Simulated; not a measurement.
# Simulated STM of Ag(110)-(1x3)-O, hollow site, part 2 of 2

Aim: Tersoff-Hamann images and vacuum spectra of Ag(110)-(1x3)-O, hollow site.

Plane-wave DFT, PBEsol, built-in PAW (the session's first sound run).

So far, work function, upper face (eV): step 2 (relaxation) 5.04.

## Step 3: Images and spectra (continued)

States from -0.1 to 0 eV. Table of planar mean of the window's density by height over the top atom:

| height over the top atom (Å) | planar mean of the window's density (e/Å³) |
| --- | --- |
| 1.50 | 1.5e-4 |
| 1.75 | 8.0e-5 |
| 2.00 | 4.3e-5 |
| 2.25 | 2.4e-5 |
| 2.50 | 1.3e-5 |
| 2.75 | 6.9e-6 |
| 3.00 | 3.7e-6 |
| 3.25 | 2.0e-6 |
| 3.50 | 1.1e-6 |
| 3.75 | 5.7e-7 |
| 4.00 | 3.0e-7 |
| 4.25 | 1.6e-7 |
| 4.50 | 8.5e-8 |
| 4.75 | 4.5e-8 |
| 5.00 | 2.4e-8 |
| 5.25 | 1.3e-8 |
| 5.50 | 6.7e-9 |
| 5.75 | 3.6e-9 |
| 6.00 | 1.9e-9 |
| 6.25 | 1.0e-9 |
| 6.50 | 5.6e-10 |
| 6.75 | 3.1e-10 |
| 7.00 | 1.8e-10 |

Projected DOS per atom over height of the atomic layer and energy from the Fermi level. Layers: Ag3 Ag3 Ag3 Ag3 Ag3 O from below.

Values in states/eV, 22 rows by 6 columns, each cell a mean:
```
0.06 0.07 0.08 0.11 0.16 0.12
0.08 0.08 0.08 0.13 0.16 0.11
0.11 0.09 0.08 0.12 0.18 0.11
0.14 0.13 0.12 0.14 0.20 0.13
0.20 0.20 0.15 0.19 0.21 0.14
0.24 0.17 0.15 0.16 0.21 0.17
0.27 0.22 0.20 0.17 0.24 0.18
0.22 0.18 0.19 0.15 0.20 0.18
0.20 0.15 0.18 0.13 0.17 0.20
0.26 0.20 0.21 0.18 0.26 0.81
0.30 0.21 0.25 0.21 0.30 1.04
0.35 0.21 0.26 0.26 0.41 1.87
0.34 0.20 0.27 0.27 0.42 1.66
0.18 0.19 0.16 0.26 0.45 1.16
0.20 0.21 0.18 0.30 0.41 0.62
0.24 0.27 0.24 0.41 0.77 0.28
2.36 2.43 2.69 3.09 4.60 0.27
4.64 3.63 2.43 3.09 3.77 0.45
4.79 2.29 3.18 2.57 3.67 0.53
4.22 2.53 2.49 2.57 3.27 0.50
3.45 3.28 3.21 3.43 2.65 0.68
2.86 3.51 2.34 3.03 1.92 0.57
```
Columns: height of the atomic layer (Å) from 8.5 to 14.8 (not evenly spaced); rows upwards: energy from the Fermi level (eV) from -4.97 to 3.92.

Band density in the ca plane at fractional y = 0.500, with atoms of Ag and O within 0.2 Å of it.

Values in units of 1e-2 Å⁻³, 13 rows by 16 columns, each cell a mean:
```
0.1 0.3 0.3 0.2 0.2 0.2 0.2 0.2 0.1 0.0 0.0 0.0 0.0 0.0 0.0 0.0
0.0 0.1 0.2 0.6 0.3 0.2 0.7 0.3 0.1 0.0 0.0 0.0 0.0 0.0 0.0 0.0
0.0 0.1 0.2 0.7 0.3 0.2 0.5 0.2 0.1 0.0 0.0 0.0 0.0 0.0 0.0 0.0
0.1 0.2 0.2 0.2 0.2 0.2 0.1 0.2 0.2 0.1 0.0 0.0 0.0 0.0 0.0 0.0
0.1 0.2 0.2 0.1 0.2 0.2 0.2 0.3 0.2 0.1 0.0 0.0 0.0 0.0 0.0 0.0
0.0 0.1 0.2 0.3 0.3 0.2 0.2 0.2 0.2 0.0 0.0 0.0 0.0 0.0 0.0 0.0
0.0 0.1 0.2 1.0 0.3 0.2 1.0 0.3 0.1 0.0 0.0 0.0 0.0 0.0 0.0 0.0
0.1 0.2 0.2 0.2 0.2 0.2 0.3 0.2 0.1 0.0 0.0 0.0 0.0 0.0 0.0 0.0
0.1 0.3 0.3 0.2 0.2 0.2 0.1 0.1 0.1 0.0 0.0 0.0 0.0 0.0 0.0 0.0
0.1 0.2 0.3 0.2 0.2 0.2 0.1 0.1 0.3 0.1 0.0 0.0 0.0 0.0 0.0 0.0
0.0 0.1 0.2 1.0 0.3 0.7 1.1 0.7 7.4 0.3 0.0 0.0 0.0 0.0 0.0 0.0
0.0 0.1 0.2 0.4 0.3 0.3 0.4 0.2 2.0 0.2 0.0 0.0 0.0 0.0 0.0 0.0
0.1 0.3 0.3 0.2 0.2 0.2 0.1 0.1 0.1 0.0 0.0 0.0 0.0 0.0 0.0 0.0
```
Columns run along c (16.0 Å, from fractional 0.28 to 0.97 of the cell), rows up along a (12.3 Å). Atoms in or near the plane, at fractional coordinates: Ag at (0.43, 0.17), Ag at (0.43, 0.50), Ag at (0.43, 0.83), Ag at (0.54, 0.17), Ag at (0.56, 0.49), Ag at (0.56, 0.84), O at (0.63, 0.17).

Band density in the ca plane at fractional y = 0.500, with atoms of Ag and O within 0.2 Å of it.

Values in Å⁻³, 13 rows by 16 columns, each cell a mean:
```
0.00 0.01 0.01 0.00 0.01 0.01 0.01 0.01 0.00 0.00 0.00 0.00 0.00 0.00 0.00 0.00
0.00 0.00 0.01 0.02 0.01 0.01 0.02 0.01 0.00 0.00 0.00 0.00 0.00 0.00 0.00 0.00
0.00 0.00 0.01 0.02 0.01 0.01 0.01 0.01 0.00 0.00 0.00 0.00 0.00 0.00 0.00 0.00
0.00 0.01 0.01 0.01 0.01 0.01 0.00 0.01 0.01 0.00 0.00 0.00 0.00 0.00 0.00 0.00
0.00 0.01 0.01 0.00 0.01 0.01 0.00 0.01 0.01 0.00 0.00 0.00 0.00 0.00 0.00 0.00
0.00 0.00 0.01 0.01 0.01 0.01 0.01 0.01 0.00 0.00 0.00 0.00 0.00 0.00 0.00 0.00
0.00 0.00 0.01 0.03 0.01 0.01 0.03 0.01 0.00 0.00 0.00 0.00 0.00 0.00 0.00 0.00
0.00 0.01 0.01 0.01 0.01 0.01 0.01 0.01 0.00 0.00 0.00 0.00 0.00 0.00 0.00 0.00
0.00 0.01 0.01 0.00 0.01 0.01 0.00 0.00 0.00 0.00 0.00 0.00 0.00 0.00 0.00 0.00
0.00 0.01 0.01 0.01 0.01 0.01 0.00 0.00 0.01 0.00 0.00 0.00 0.00 0.00 0.00 0.00
0.00 0.00 0.01 0.03 0.01 0.03 0.05 0.03 0.25 0.02 0.00 0.00 0.00 0.00 0.00 0.00
0.00 0.00 0.01 0.01 0.01 0.01 0.02 0.01 0.07 0.01 0.00 0.00 0.00 0.00 0.00 0.00
0.00 0.01 0.01 0.00 0.01 0.01 0.00 0.00 0.00 0.00 0.00 0.00 0.00 0.00 0.00 0.00
```
Columns run along c (16.0 Å, from fractional 0.28 to 0.97 of the cell), rows up along a (12.3 Å). Atoms in or near the plane, at fractional coordinates: Ag at (0.43, 0.17), Ag at (0.43, 0.50), Ag at (0.43, 0.83), Ag at (0.54, 0.17), Ag at (0.56, 0.49), Ag at (0.56, 0.84), O at (0.63, 0.17).

Band density in the ca plane at fractional y = 0.500, with atoms of Ag and O within 0.2 Å of it.

Ten steps, logarithmic in the rise over the least value, from '0' (0.0 Å⁻³) to '9' (1.2 Å⁻³), each cell a mean:
```
00111111111111111111111110000000000000000000
00011111111111111111111100000000000000000000
00001111122111111222111100000000000000000000
00001111244211101342111100000000000000000000
00001111233211111232111100000000000000000000
00011111111111111111111100000000000000000000
00111111111111111111111110000000000000000000
00111111100111111111111110000000000000000000
00111111111111111111111110000000000000000000
00011111111111111111111110000000000000000000
00001111122111111111111100000000000000000000
00001111244211111342111100000000000000000000
00001111233211111342111100000000000000000000
00011111111111111121111100000000000000000000
00111111111111111111111100000000000000000000
00111111110111111111111110000000000000000000
00111111111111111000011100000000000000000000
00011111111111111110011111000000000000000000
00011111122112223321245553100000000000000000
00001112244312466663379985210000000000000000
00001111233212345552368874210000000000000000
00011111111111112210123332100000000000000000
00111111111111111100001111000000000000000000
00111111110111111000111110000000000000000000
```
Columns run along c (16.0 Å, from fractional 0.28 to 0.97 of the cell), rows up along a (12.3 Å). Atoms in or near the plane, at fractional coordinates: Ag at (0.43, 0.17), Ag at (0.43, 0.50), Ag at (0.43, 0.83), Ag at (0.54, 0.17), Ag at (0.56, 0.49), Ag at (0.56, 0.84), O at (0.63, 0.17).

By hand: a state at energy E under a flat barrier decays with κ = 0.512 √(barrier in eV) Å⁻¹. For the window at +0.1 V the mean barrier is 5.06 − (+0.05) = 5.01 eV, so κ = 1.15 Å⁻¹ for states at the zone centre; the fit gives 1.24 Å⁻¹. It is larger, as for states with momentum along the surface, which decay faster.

Over the biases and setpoints the corrugation runs from 0.13 to 0.45 Å.

## Step 4: The same run with other settings

A run with a changed input: it repeats the earlier run that gave the images with kpoints.mp_grid.grid from [6, 20, 1] to [2, 5, 1]; its output block differs too.

File input.yaml:

```yaml
crystal:
  lattice:
    - [12.27, 0.0, 0.0]
    - [0.0, 2.8920667351, 0.0]
    - [0.0, 0.0, 23.2841334701]
  atoms:
    - { symbol: Ag, position: [1.7e-09, 0.0, 0.3650554577] }
    - { symbol: Ag, position: [0.3333333317, 0.0, 0.3650554577] }
    - { symbol: Ag, position: [0.6666666667, 0.0, 0.3650554577] }
    - { symbol: Ag, position: [0.1666666667, 0.5, 0.4271592662] }
    - { symbol: Ag, position: [0.5000000017, 0.5, 0.4271592662] }
    - { symbol: Ag, position: [0.8333333317, 0.5, 0.4271592662] }
    - { symbol: Ag, position: [-0.0049249435, 0.0, 0.4880461375] }
    - { symbol: Ag, position: [0.3382582769, 0.0, 0.4880461375] }
    - { symbol: Ag, position: [0.6666666667, 0.0, 0.4884560279] }
    - { symbol: Ag, position: [0.1666666667, 0.5, 0.5405711849] }
    - { symbol: Ag, position: [0.4889551044, 0.5, 0.5580934463] }
    - { symbol: Ag, position: [0.8443782289, 0.5, 0.5580934463] }
    - { symbol: Ag, position: [0.0221910714, 0.0, 0.6135911382] }
    - { symbol: Ag, position: [0.311142262, 0.0, 0.6135911382] }
    - { symbol: Ag, position: [0.6666666667, 0.0, 0.6053224326] }
    - { symbol: O, position: [0.1666666667, 0.5, 0.6342676089] }
kpoints:
  mp_grid: { grid: [2, 5, 1] }
hamiltonian:
  xc: pbesol
scf:
  occupations: { method: fermi_dirac, width: 0.05 }
  convergence: { dr2_threshold: 1.0e-09 }
  n_extra_bands: 31
efield:
  axis: 3
  dipole_correction: true
  ramp_position: 0.97
  ramp_width: 0.06
output:
  band_densities: [{ e_range: [-0.5, 0] }, { e_range: [0, 0.5] }]
  write_potential: true
  write_density: true
  volumetric_format: npy
```

Run with:

```sh
$ dft run input.yaml --threads 4 --pin off --max-ram 12288MiB --backend cpu --events-out ev --progress --plain --runs-dir out
```

Run time: 48 s. Hardware: 4 threads of Arm Neoverse V1, shared host; peak memory 3 GiB.

| quantity | this run | earlier run | difference |
| --- | --- | --- | --- |
| work function, upper face (eV) | 5.147 | 5.062 | 0.085 |
| work function, lower face (eV) | 4.464 | 4.366 | 0.097 |
| dipole along the normal (e·Å) | -0.1339 | -0.1364 | 0.0025 |
| decay constant at -0.5 V (Å⁻¹) | 1.249 | 1.251 | -0.0012 |
| corrugation at -0.5 V, setpoint from 3 Å (Å) | 0.1877 | 0.2836 | -0.096 |
| decay constant at +0.5 V (Å⁻¹) | 1.249 | 1.243 | 0.0060 |
| corrugation at +0.5 V, setpoint from 3 Å (Å) | 0.4494 | 0.3065 | 0.14 |

What moves beyond 0.01 in its unit (for the dipole 0.5 % and 5e-5 e·Å, for corrugations under 0.1 Å a tenth of their size): corrugation at +0.5 V, setpoint from 3 Å (+0.143 Å), work function, lower face (+0.0975 eV), corrugation at -0.5 V, setpoint from 3 Å (-0.096 Å), work function, upper face (+0.0846 eV) and dipole along the normal (+0.00253 e·Å).

The change shows in the results, which are not taken further.

## Step 5: Varying the input

An input spoilt on purpose, to show how the run answers: it repeats the earlier run that gave the images with crystal.lattice to [[23.18693925, 0.0, 0.0], [0.0, 5.46521399, 0.0], [0.0, 0.0, 44.00063473]], and scf.max_iter set to 75; its output block differs too.

The cell differs from the one that the last finished run ended in (a 12.270 → 23.187 Å, b 2.892 → 5.465 Å, c 23.284 → 44.001 Å).

Edit input.yaml of step 4 so:

```diff
@@ -2,5 +2,5 @@
   lattice:
-    - [12.27, 0.0, 0.0]
-    - [0.0, 2.8920667351, 0.0]
-    - [0.0, 0.0, 23.2841334701]
+    - [23.18693925, 0.0, 0.0]
+    - [0.0, 5.46521399, 0.0]
+    - [0.0, 0.0, 44.00063473]
   atoms:
@@ -23,3 +23,3 @@
 kpoints:
-  mp_grid: { grid: [2, 5, 1] }
+  mp_grid: { grid: [6, 20, 1] }
 hamiltonian:
@@ -30,2 +30,3 @@
   n_extra_bands: 31
+  max_iter: 75
 efield:
```

It took 2.6 s on 4 threads; peak memory 0.69 GiB.

The program refused the input before any cycle.

The fault put into the input: a lattice typed in bohr.

## Step 6: Results

```yaml
work_function: 5.06 eV
filled_states_sample_bias_minus_0p1_v_setpoint_the_mean_density_at_3_a: corrugation 0.30 Å, highest over Ag
filled_states_sample_bias_minus_0p1_v_setpoint_the_mean_density_at_4p5_a: corrugation 0.13 Å, highest over Ag
filled_states_sample_bias_minus_0p5_v_setpoint_the_mean_density_at_3_a: corrugation 0.28 Å, highest over O
filled_states_sample_bias_minus_0p5_v_setpoint_the_mean_density_at_4p5_a: corrugation 0.21 Å, highest over O
filled_states_sample_bias_minus_1_v_setpoint_the_mean_density_at_3_a: corrugation 0.45 Å, highest over O
filled_states_sample_bias_minus_1_v_setpoint_the_mean_density_at_4p5_a: corrugation 0.27 Å, highest over O
empty_states_sample_bias_plus_0p1_v_setpoint_the_mean_density_at_3_a: corrugation 0.34 Å, highest over Ag
empty_states_sample_bias_plus_0p1_v_setpoint_the_mean_density_at_4p5_a: corrugation 0.25 Å, highest over Ag
empty_states_sample_bias_plus_0p5_v_setpoint_the_mean_density_at_3_a: corrugation 0.31 Å, highest over Ag
empty_states_sample_bias_plus_0p5_v_setpoint_the_mean_density_at_4p5_a: corrugation 0.15 Å, highest over Ag
empty_states_sample_bias_plus_1_v_setpoint_the_mean_density_at_3_a: corrugation 0.24 Å, highest over Ag
empty_states_sample_bias_plus_1_v_setpoint_the_mean_density_at_4p5_a: corrugation 0.21 Å, highest over Ag
```

The bright spots lie over Ag or, by bias and height, over O in the filled states and over Ag in the empty states, with corrugations from 0.13 to 0.45 Å. Between 3 and 5 Å the density falls as exp(−2κz) with κ from 1.22 to 1.28 Å⁻¹, so the current drops by a factor of 11 to 13 per ångström. Windows of 0.1 eV or less hold few states of the mesh, so their images are sensitive to sampling. The Tersoff-Hamann model takes an s-wave tip and leaves out forces between tip and sample. The in-plane cell was held at the value typed in, not relaxed. Spin-orbit coupling is left out, which matters for the bands of elements this heavy.

[Logs are printed without paths, hosts, clocks, repeated set-up lines and the standing remarks that a program may print on its own settings, such as how far it seeks lower states.]

[Hosts, paths, dates, database ids (printed as entryN), source tags and the programs' standing remarks are cut or masked in the printed files.]
